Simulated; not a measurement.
# Al2SSe monolayer in a perpendicular field, part 3 of 4

Aim: how the Al2SSe monolayer screens a field along its normal, and what the field does to its bands. A positive field points along +c.

Plane-wave DFT, PBE-D3(BJ), built-in PAW (the session's first sound run).

So far, gap along the path (eV): step 3 (single point, field 0, start network) 2.06; step 5 (field -0.03 V/Å) 2.06; step 6 (field 0.15 V/Å) 2.07; step 7 (field 0.25 V/Å) 2.07; step 8 (field -0.25 V/Å) 2.05.

## Step 9: Response, atoms held

This step: plane-wave DFT, PBE-D3(BJ), built-in PAW; response to a field along the normal, atoms held.

The dipoles give the slope, and the difference of two potentials shows where the field is screened.

Numbers from this step:

* equivalent conductor thickness p/(ε₀AE): 6.523 Å
* distance between the outer atoms: 4.818 Å

The dipole of the cell by applied field:

| applied field (V/Å) | dipole of the cell (e·Å) |
| --- | --- |
| -0.250 | -0.108 |
| -0.030 | -0.0168 |
| 0.000 | -0.00443 |
| 0.030 | 0.00797 |
| 0.150 | 0.0576 |
| 0.250 | 0.0990 |

Local field over the applied field, running mean. From the potentials at -0.03 and 0.03 V/Å; running mean over 2.5 Å. Table of local field over applied field by z:

| z (Å) | local field over applied field |
| --- | --- |
| 4.5 | 0.999 |
| 5.0 | 0.995 |
| 5.5 | 0.987 |
| 6.0 | 0.963 |
| 6.5 | 0.906 |
| 7.0 | 0.793 |
| 7.5 | 0.629 |
| 8.0 | 0.449 |
| 8.5 | 0.275 |
| 9.0 | 0.146 |
| 9.5 | 0.0968 |
| 10.0 | 0.0937 |
| 10.5 | 0.103 |
| 11.0 | 0.133 |
| 11.5 | 0.157 |
| 12.0 | 0.140 |
| 12.5 | 0.121 |
| 13.0 | 0.124 |
| 13.5 | 0.152 |
| 14.0 | 0.235 |
| 14.5 | 0.382 |
| 15.0 | 0.559 |
| 15.5 | 0.731 |
| 16.0 | 0.868 |
| 16.5 | 0.947 |
| 17.0 | 0.981 |
| 17.5 | 0.993 |
| 18.0 | 0.998 |
| 18.5 | 0.999 |

Electrons, planar mean, per unit field. Induced electron density against z:

z (Å), induced electron density (e/Å³ per V/Å) and a bar from the least value:
```
      4.5    0.00001 ##############
      5.0    0.00002 ##############
      5.5    0.00006 ##############
      6.0    0.00017 ###############
      6.5    0.00047 ################
      7.0    0.00119 ###################
      7.5    0.00259 #########################
      8.0    0.00367 ##############################
      8.5    0.00190 ######################
      9.0    0.00070 #################
      9.5    0.00022 ###############
     10.0   -0.00151 ########
     10.5   -0.00063 ###########
     11.0    0.00104 ###################
     11.5   -0.00007 ##############
     12.0   -0.00114 #########
     12.5    0.00063 #################
     13.0    0.00133 ####################
     13.5   -0.00044 ############
     14.0   -0.00100 ##########
     14.5   -0.00315 #
     15.0   -0.00327 
     15.5   -0.00171 #######
     16.0   -0.00069 ###########
     16.5   -0.00025 #############
     17.0   -0.00009 ##############
     17.5   -0.00003 ##############
     18.0   -0.00001 ##############
     18.5    0.00000 ##############
```

The smaller of the gaps on the path and on the k-mesh, counted as 0 under 0.03 eV. Table of gap by applied field:

```csv
applied field (V/Å),gap (eV)
-0.250,2.05
-0.030,2.06
0.000,2.06
0.030,2.06
0.150,2.07
0.250,2.07
```

By hand: between -0.03 and 0.03 V/Å the dipole changes by 0.02482 e·Å, a slope of 0.4136 e·Å²/V. A perfect conductor of thickness t has p = ε₀AEt, so t = 180.95 × 0.4136 / 11.474 = 6.52 Å (e/ε₀ = 180.95 V·Å, A in Å²).

The induced dipole is that of a conductor 6.52 Å thick.

## Step 10: Relaxing in the field, field 0.1 V/Å

This step: plane-wave DFT, PBE-D3(BJ), built-in PAW.

Now the atoms may follow the field. A weak field makes forces of meV/Å to tens of meV/Å, so the force tolerance is set well below the usual one.

input.yaml

```yaml
crystal:
  lattice:
    - [3.6399343784, 0.0, 0.0]
    - [-1.8199671892, 3.1522756398, 0.0]
    - [0.0, 0.0, 22.8184726225]
  atoms:
    - { symbol: Se, position: [0.3333333333, 0.6666666667, 0.3944172841] }
    - { symbol: Al, position: [0.0, 0.0, 0.4477954013] }
    - { symbol: Al, position: [0.0, 0.0, 0.5604359182] }
    - { symbol: S, position: [0.3333333333, 0.6666666667, 0.6055827159] }
kpoints:
  mp_grid: { grid: [12, 12, 1] }
hamiltonian:
  xc: pbe
  dispersion: d3bj
scf:
  occupations: { method: fermi_dirac, width: 0.05 }
  convergence: { dr2_threshold: 1.0e-10 }
efield:
  axis: 3
  dipole_correction: true
  ramp_position: 0.9452
  ramp_width: 0.103
  amplitude: 0.1
relax:
  f_tol: 0.001
  max_steps: 60
output:
  write_potential: true
  write_density: true
  volumetric_format: npy
```

The run is started by

```sh
$ dft run input.yaml --threads 4 --pin off --max-ram 6144MiB --backend cpu --events-out ev --progress --plain --runs-dir out
```

Numbers of over 12 decimals in the logs are rounded to 6 here.

What it wrote:

```text
[...]
Crystal: 4 atoms, lattice volume = 261.821 Å³
Basis set: ecut = 420 eV, 5021 PW (Γ), exchange–correlation on 50×50×320 points (8 copies of the dense FFT grid, shifted against one another)
Bands: 18, of which v1, the nominal top of the filled ones, is band 14 counted from 1 (13 counted from 0)
Symmetry: 6 space group operations
[...]
k-points: 19 of 144 (time reversal used)
[...]
SCF iter   1: F=—  HF=-7450.576084 eV  |F-HF|=—  |Δ(HF+E_count)|=         —  Δρ=2.24e-2  dr2=1.70e0  ethr=3.10e-3  p=0.045 e·Å  D=3.09e-2 V/Å  ΔV_dip=-0.71 eV  dr2_dipole=1.32e-3  V_vac-E_F(+/−)=6.61/5.34 eV  ⟨swp⟩=8.7  Hψ=2346  notcnv=0
[...]
SCF iter  14: F=-7450.145085 eV  HF=-7450.145085 eV  |F-HF|=2.55e-11  |Δ(HF+E_count)|=  3.91e-11  Δρ=3.62e-8  dr2=1.39e-11  ethr=1.00e-12  p=0.037 e·Å  D=2.55e-2 V/Å  ΔV_dip=-0.58 eV  dr2_dipole=3.13e-12  V_vac-E_F(+/−)=5.63/4.23 eV  ⟨swp⟩=5.5  Hψ=1611  notcnv=0
SCF 1 converged in 14 iterations: F = -7450.145085 eV  dr2 = 1.39e-11
[...]
relax step   1: F+E_penalty+E_count = -7450.14508525 eV  Δ(F+E_penalty+E_count) = +0.000e0 eV  max|allowed force component| = 2.319e-2 eV/Å  Δτ_max = 0.0000 Å  (14 SCF iters, accepted)
[...]
SCF iter   7: F=-7450.145134 eV  HF=-7450.145134 eV  |F-HF|=1.36e-11  |Δ(HF+E_count)|=   1.00e-9  Δρ=1.81e-7  dr2=7.34e-11  ethr=1.00e-12  p=0.038 e·Å  D=2.62e-2 V/Å  ΔV_dip=-0.60 eV  dr2_dipole=7.68e-14  V_vac-E_F(+/−)=5.62/4.24 eV  ⟨swp⟩=6.3  Hψ=2021  notcnv=0
SCF 2 converged in 7 iterations: F = -7450.145134 eV  dr2 = 7.34e-11
relax step   2: F+E_penalty+E_count = -7450.14513371 eV  Δ(F+E_penalty+E_count) = -4.846e-5 eV  max|allowed force component| = 2.995e-3 eV/Å  Δτ_max = 0.0013 Å  (7 SCF iters, accepted)
SCF iter   1: F=—  HF=-7450.145111 eV  |F-HF|=—  |Δ(HF+E_count)|=         —  Δρ=1.03e-5  dr2=7.55e-7  ethr=7.38e-8  p=0.038 e·Å  D=2.62e-2 V/Å  ΔV_dip=-0.60 eV  dr2_dipole=3.07e-9  V_vac-E_F(+/−)=5.62/4.24 eV  ⟨swp⟩=2.0  Hψ=739  notcnv=0
[...]
SCF iter   7: F=-7450.145135 eV  HF=-7450.145135 eV  |F-HF|=7.28e-12  |Δ(HF+E_count)|=  1.36e-11  Δρ=6.48e-8  dr2=1.61e-11  ethr=1.00e-12  p=0.038 e·Å  D=2.62e-2 V/Å  ΔV_dip=-0.60 eV  dr2_dipole=3.78e-12  V_vac-E_F(+/−)=5.62/4.24 eV  ⟨swp⟩=5.6  Hψ=1814  notcnv=0
SCF 3 converged in 7 iterations: F = -7450.145135 eV  dr2 = 1.61e-11
relax step   3: F+E_penalty+E_count = -7450.14513460 eV  Δ(F+E_penalty+E_count) = -8.873e-7 eV  max|allowed force component| = 2.106e-4 eV/Å  Δτ_max = 0.0004 Å  (7 SCF iters, accepted)
[...]
the band table was solved once a step of the walk had ended and its energy, with any forces and stress, was formed, with the checks that follow a solve (2151 applications of the Hamiltonian). They found nothing against the state; the energy, forces and stress were not computed again (output.eigenvalues in the input reference)
SCF converged after 7 iterations
Free energy (F): -7450.145135 eV
[...]
Internal energy: -7450.145135 eV  (E = F + TS)
E sigma→0 (E₀):  -7450.145135 eV
Fermi energy:    -1.163479 eV
Dipole field:    D = 0.026202 V/Å  (p = 0.037912 e·Å, saw-weighted, corrected)
Work function:   not extracted (applied field tilts the vacuum); planar V_es + V_field profile in the machine report
[...]
--- Forces (eV/Å), atoms counted from 1 ---
  atom   1  Se     0.00000000     0.00000000     0.00001766
  atom   2  Al     0.00000000    -0.00000000    -0.00021136
  atom   3  Al    -0.00000000    -0.00000000     0.00020568
  atom   4  S      0.00000000     0.00000000    -0.00001513
  max |Σ_I F_I| component: 3.14e-6 eV/Å
--- Band table (eV; the first three rows and the last of 19) ---
  k-point 0: bands = [... 10 lower, -3.6901, -2.4649, -2.4649, -2.4489, 0.9843, 1.9152, 3.0623, 3.1802]
  k-point 1: bands = [... 10 lower, -3.7729, -3.0249, -2.5769, -2.3526, 1.3562, 2.2918, 2.8453, 3.1984]
  k-point 2: bands = [... 10 lower, -4.0508, -3.9825, -2.8534, -2.2695, 1.6945, 2.0442, 3.2518, 3.2784]
  k-point 18: bands = [... 10 lower, -5.8909, -4.4423, -3.7481, -3.0347, -0.1306, 2.1431, 2.3622, 3.1715]
--- Relaxed structure (3 steps of the walk, 3 accepted, 0 SCFs on fresh bases) ---
  F+E_penalty+E_count = -7450.14513460 eV   max|allowed force component| = 2.106e-4 eV/Å
  atoms:
    - { symbol: Se, position: [0.333333, 0.666667, 0.394376] }
    - { symbol: Al, position: [0, -3.7007434155248937e-17, 0.447844] }
    - { symbol: Al, position: [0, -3.7007434155248937e-17, 0.560491] }
    - { symbol: S, position: [0.333333, 0.666667, 0.605519] }
```

Elapsed: 5.5 s, on 4 threads of Intel Xeon Platinum 8375C at 2.90GHz (Ice Lake), shared host; peak memory 0.58 GiB; 20 s of CPU time.

Hardly anything moved in the relaxation; the energy changed by under 0.2 meV an atom.

Numbers from this step:

```
gap on the k-mesh       : 2.067 eV
dipole along the normal : 0.03791 e·Å
```

The relaxation took 3 steps and lowered the energy by 4.9e-5 eV; the largest force on the free atoms ends at 2.1e-4 eV/Å.

The dipole is 0.0379 e·Å, 0.0423 e·Å from its value without field, and the gap on the mesh 2.067 eV.

## Step 11: Relaxing in the field, field -0.1 V/Å

The opposite sign, again from the field-free geometry; the difference of the two cancels what relaxes without a field.

input.yaml, as its differences from that of step 10:

```diff
@@ -23,3 +23,3 @@
   ramp_width: 0.103
-  amplitude: 0.1
+  amplitude: -0.1
 relax:
```

What it wrote:

```text
[...]
Crystal: 4 atoms, lattice volume = 261.821 Å³
Basis set: ecut = 420 eV, 5021 PW (Γ), exchange–correlation on 50×50×320 points (8 copies of the dense FFT grid, shifted against one another)
Bands: 18, of which v1, the nominal top of the filled ones, is band 14 counted from 1 (13 counted from 0)
Symmetry: 6 space group operations
[...]
--- Relaxed structure (3 steps of the walk, 3 accepted, 0 SCFs on fresh bases) ---
  F+E_penalty+E_count = -7450.14601743 eV   max|allowed force component| = 8.215e-5 eV/Å
  atoms:
    - { symbol: Se, position: [0.333333, 0.666667, 0.394443] }
    - { symbol: Al, position: [0, -3.7007434155248937e-17, 0.447747] }
    - { symbol: Al, position: [0, -3.7007434155248937e-17, 0.560385] }
    - { symbol: S, position: [0.333333, 0.666667, 0.605657] }
[key lines of the parts left out:]
SCF converged after 7 iterations
Free energy (F): -7450.146017 eV
Fermi energy:    -1.168597 eV
Dipole field:    D = -0.032301 V/Å  (p = -0.046737 e·Å, saw-weighted, corrected)
```

Run time: 5 s. Hardware: 4 threads; peak memory 0.58 GiB.

Hardly anything moved in the relaxation; the energy changed by under 0.2 meV an atom.

Numbers from this step:

```yaml
gap_on_the_k_mesh: 2.064 eV
dipole_along_the_normal: -0.04674 e·Å
```

The relaxation took 3 steps and lowered the energy by 4.7e-5 eV; the largest force on the free atoms ends at 8.2e-5 eV/Å.

The dipole is -0.0467 e·Å, -0.0423 e·Å from its value without field, and the gap on the mesh 2.064 eV.

## Step 12: Response, atoms relaxed

This step: plane-wave DFT, PBE-D3(BJ), built-in PAW; response to a field along the normal, atoms relaxed.

The same analysis on the two relaxed runs holds the ionic part too; their mesh is coarser, so small differences from the held value can come from that.

This step gave:

| Property | Result |
| --- | --- |
| equivalent conductor thickness p/(ε₀AE) | 6.675 Å |
| distance between the outer atoms | 4.820 Å |

Table of dipole of the cell by applied field:

```csv
applied field (V/Å),dipole of the cell (e·Å)
-0.1000,-0.0467
0.1000,0.0379
```

Local field over the applied field, running mean. From the potentials at -0.1 and 0.1 V/Å; running mean over 2.5 Å. The local field over applied field by z:

z (Å), local field over applied field and a bar:
```
      4.5      0.998 ##############################
      5.0      0.995 ##############################
      5.5      0.986 ##############################
      6.0      0.962 #############################
      6.5      0.898 ###########################
      7.0      0.769 #######################
      7.5      0.642 ###################
      8.0      0.494 ###############
      8.5      0.331 ##########
      9.0      0.160 ####
      9.5      0.082 ##
     10.0      0.042 #
     10.5      0.058 #
     11.0      0.072 ##
     11.5      0.081 ##
     12.0      0.019 
     12.5      0.051 #
     13.0      0.112 ###
     13.5      0.137 ####
     14.0      0.251 #######
     14.5      0.480 ##############
     15.0      0.607 ##################
     15.5      0.683 ####################
     16.0      0.830 #########################
     16.5      0.940 ############################
     17.0      0.979 #############################
     17.5      0.993 ##############################
     18.0      0.998 ##############################
     18.5      0.999 ##############################
```

Electrons, planar mean, per unit field. Induced electron density against z:

```csv
z (Å),induced electron density (e/Å³ per V/Å)
4.5,6.0e-6
5.0,2.1e-5
5.5,6.0e-5
6.0,1.7e-4
6.5,4.9e-4
7.0,0.00129
7.5,0.00307
8.0,0.00555
8.5,0.0144
9.0,5.1e-4
9.5,-0.0133
10.0,-0.00342
10.5,-0.00121
11.0,7.4e-4
11.5,-7.2e-5
12.0,-6.5e-4
12.5,0.00242
13.0,0.00673
13.5,0.00190
14.0,-9.0e-4
14.5,-0.00840
15.0,-0.00553
15.5,-0.00218
16.0,-7.8e-4
16.5,-2.7e-4
17.0,-8.9e-5
17.5,-2.9e-5
18.0,-8.4e-6
18.5,-2.3e-6
```

The induced dipole is that of a conductor 6.67 Å thick.

## Step 13: With spin-orbit coupling, k-mesh 12×12×1

This step: plane-wave DFT, PBE, fully relativistic PAW with spin-orbit coupling.

Heavy atoms split their bands by spin-orbit coupling, so this run uses fully relativistic files and two-component states.

input.yaml, the sections that differ from step 11:

```yaml
kpoints:
  mp_grid: { grid: [12, 12, 1] }
  band_path: { path: [[0, 0, 0], [0.12, 0, 0]], npoints: 24 }
hamiltonian:
  xc: pbe
  pseudopotentials: { kind: paw_fr }
magnetization:
  noncollinear: true
  spin_orbit: true
scf:
  occupations: { method: fermi_dirac, width: 0.05 }
  convergence: { dr2_threshold: 1.0e-09 }
efield:
  axis: 3
  dipole_correction: true
  ramp_position: 0.97
  ramp_width: 0.06
  amplitude: 0
# crystal, output: as in step 11
# relax: removed
```

What it wrote:

```text
[...]
non-collinear run that drives no moment, with spin-orbit: no starting moment large enough to seed its density (crystal.atoms[].spin), no starting occupations that ask for one, no magnetisation constraint and no magnetic field, so the semilocal B_xc is pinned to zero
Crystal: 4 atoms, lattice volume = 261.821 Å³
Basis set: ecut = 420 eV, 5021 PW (Γ)
Bands: 36, of which v1, the nominal top of the filled ones, is band 28 counted from 1 (27 counted from 0)
Symmetry: 6 space group operations + 6 with time reversal
[...]
k-points: 19 of 144 (time reversal used)
Projection manifold: j_resolved (fully-relativistic pseudo-atomic orbitals)
[...]
SCF iter   1: F=—  HF=-7449.896080 eV  |F-HF|=—  |Δ(HF+E_count)|=         —  Δρ=2.24e-2  dr2=1.70e0  dr2_m=0.00e0 (ungated)  ethr=3.10e-3  |M|=0.00e0 ∫|m|=0.00e0 μB  |m|>n=0.0e0 m-floor=0.0e0 τ_xc=0.0e0  β_m=0.30  p=-0.000 e·Å  D=-1.74e-6 V/Å  ΔV_dip=0.00 eV  dr2_dipole=4.41e-4  V_vac-E_F(+/−)=6.01/6.01 eV  ⟨swp⟩=11.6  Hψ=4446  notcnv=0  defer=5
[...]
SCF iter  11: F=-7449.459562 eV  HF=-7449.459562 eV  |F-HF|=6.24e-10  |Δ(HF+E_count)|=   8.16e-9  Δρ=4.93e-7  dr2=8.86e-10  dr2_m=0.00e0 (ungated)  ethr=3.57e-12  |M|=0.00e0 ∫|m|=0.00e0 μB  |m|>n=0.0e0 m-floor=0.0e0 τ_xc=0.0e0  p=-0.004 e·Å  D=-3.10e-3 V/Å  ΔV_dip=0.07 eV  dr2_dipole=1.26e-11  V_vac-E_F(+/−)=4.99/4.92 eV  ⟨swp⟩=13.2  Hψ=3406  notcnv=0
SCF 1 converged in 11 iterations: F = -7449.459562 eV  dr2 = 8.86e-10
[...]
SCF converged after 11 iterations
Magnetization: |M| = 0.0000 μB,  M = (+0.0000, +0.0000, +0.0000) μB
Absolute magnetization: 0.0000 μB (∫|m|)
  site 0: m = (+0.0000, +0.0000, +0.0000) μB, |m| = 0.0000 μB  (R = 1.00 Å)
  site 1: m = (+0.0000, +0.0000, +0.0000) μB, |m| = 0.0000 μB  (R = 1.00 Å)
  site 2: m = (+0.0000, +0.0000, +0.0000) μB, |m| = 0.0000 μB  (R = 0.97 Å)
  site 3: m = (+0.0000, +0.0000, +0.0000) μB, |m| = 0.0000 μB  (R = 0.97 Å)
Free energy (F): -7449.459562 eV
[...]
Internal energy: -7449.459562 eV  (E = F + TS)
E sigma→0 (E₀):  -7449.459562 eV
Fermi energy:    -1.161387 eV
Dipole field:    D = -0.003104 V/Å  (p = -0.004491 e·Å, saw-weighted, corrected)
Work function:   Φ+ = 4.9945 eV   Φ− = 4.9237 eV
[...]
--- Band table (eV; the first three rows and the last of 19) ---
  k-point 0: bands = [... 24 lower, -2.3941, -2.3941, -2.3179, -2.3179, 0.9781, 0.9781, 1.9291, 1.9291, ... 4 higher]
  k-point 1: bands = [... 24 lower, -2.5858, -2.5266, -2.3378, -2.3185, 1.3431, 1.3558, 2.2996, 2.3180, ... 4 higher]
  k-point 2: bands = [... 24 lower, -2.8551, -2.8314, -2.2749, -2.2482, 1.6835, 1.6869, 2.0496, 2.0590, ... 4 higher]
  k-point 18: bands = [... 24 lower, -3.7446, -3.7353, -3.0514, -3.0178, -0.1486, -0.1145, 2.1330, 2.1429, ... 4 higher]
```

It took 17 s on 4 threads; peak memory 1.4 GiB.

Numbers from this step:

| Quantity | Value |
| --- | --- |
| gap on the k-mesh | 2.045 eV |
| dipole along the normal | -0.004491 e·Å |
| gap along the path | 3.264 eV |
| smallest direct gap along the path | 3.296 eV |
| step between the vacuum levels | 0.07082 eV |
| ionisation energy, upper face | 6.053 eV |
| ionisation energy, lower face | 5.982 eV |
| gap, the smaller of path and mesh | 2.045 eV |

Electronic bands along the path, in eV, zero at the Fermi level of the run, which the smearing sets inside the gap:

```csv
point,band 25,band 26,band 27,band 28,band 29,band 30,band 31,band 32
Γ,-1.23,-1.23,-1.16,-1.16,2.14,2.14,3.09,3.09
halfway,-1.37,-1.29,-1.19,-1.18,2.34,2.35,3.32,3.33
end,-1.53,-1.49,-1.15,-1.12,2.77,2.78,3.43,3.44
```

The gap is 2.05 eV, with the valence edge 6.05 eV and the conduction edge 4.01 eV under the upper vacuum level.

## Step 14: Spin splitting near the zone centre, field 0

This step: plane-wave DFT, PBE, fully relativistic PAW with spin-orbit coupling; spin splitting near the zone centre.

Levels that meet at the zone centre are followed outwards; a split that grows in proportion to k gives the Rashba parameter as ΔE/2k.

Numbers from this step:

```
largest split over 2k that stays linear in k : 0.7141 eV Å
```

Groups of levels that meet at the zone centre and whose split, tested at two k, grows in proportion to k or stays under 1 meV; groups that fail this test are left out. Spin splitting, by row:

| level at the first point (eV from the Fermi level) | states | split at k = 0.030 1/A (eV) | split over 2k (eV Å) |
| --- | --- | --- | --- |
| -1.489 | 2 | 0.0427 | 0.7141 |
| -1.233 | 2 | 0.0313 | 0.5234 |
| 2.139 | 2 | 0.0035 | 0.05853 |

## Step 15: With spin-orbit coupling, k-mesh 12×12×1, field 0.2 V/Å

This step: plane-wave DFT, PBE, fully relativistic PAW with spin-orbit coupling.

The same in a field along the normal.

input.yaml, as its differences from that of step 13:

```diff
@@ -25,5 +25,5 @@
   dipole_correction: true
-  ramp_position: 0.97
-  ramp_width: 0.06
-  amplitude: 0
+  ramp_position: 0.9452
+  ramp_width: 0.103
+  amplitude: 0.2
 output:
```

What it wrote:

```text
[...]
Crystal: 4 atoms, lattice volume = 261.821 Å³
Basis set: ecut = 420 eV, 5021 PW (Γ)
Bands: 36, of which v1, the nominal top of the filled ones, is band 28 counted from 1 (27 counted from 0)
Symmetry: 6 space group operations + 6 with time reversal
[...]
k-points: 19 of 144 (time reversal used)
[...]
k-point 1: bands = [... 24 lower, -2.6286, -2.5767, -2.3452, -2.3206, 1.3638, 1.3765, 2.2559, 2.2676, ... 4 higher]
  k-point 2: bands = [... 24 lower, -2.9037, -2.8811, -2.2769, -2.2492, 1.7112, 1.7134, 2.0187, 2.0291, ... 4 higher]
  k-point 18: bands = [... 24 lower, -3.7680, -3.7594, -3.0528, -3.0192, -0.1511, -0.1169, 2.1286, 2.1385, ... 4 higher]
[key lines of the parts left out:]
SCF converged after 11 iterations
Magnetization: |M| = 0.0000 μB,  M = (+0.0000, +0.0000, +0.0000) μB
Free energy (F): -7449.466941 eV
Fermi energy:    -1.160505 eV
Dipole field:    D = 0.054096 V/Å  (p = 0.078273 e·Å, saw-weighted, corrected)
```

Wall time 18 s (4 threads); peak memory 1.4 GiB; 68 s of CPU time.

This step gave:

| Property | Result |
| --- | --- |
| gap on the k-mesh | 2.052 eV |
| dipole along the normal | 0.07827 e·Å |
| gap along the path | 3.285 eV |
| smallest direct gap along the path | 3.367 eV |
| gap, the smaller of path and mesh | 2.052 eV |

The dipole is 0.0783 e·Å, and the gap 2.052 eV.

## Step 16: Spin splitting near the zone centre, field 0.2 V/Å

This step: plane-wave DFT, PBE, fully relativistic PAW with spin-orbit coupling; spin splitting near the zone centre.

Numbers from this step:

* largest split over 2k that stays linear in k: 0.6840 eV Å

[end of part 3 of 4]

[Logs are printed without paths, hosts, clocks, repeated set-up lines and the standing remarks that a program may print on its own settings, such as how far it seeks lower states.]

[Hosts, paths, dates, database ids (printed as entryN), source tags and the programs' standing remarks are cut or masked in the printed files.]

[Maps of the electrostatic potential energy from the program leave out the sawtooth potential of an applied field or a dipole correction, so their vacuum need not be flat; planar profiles and work functions include it.]
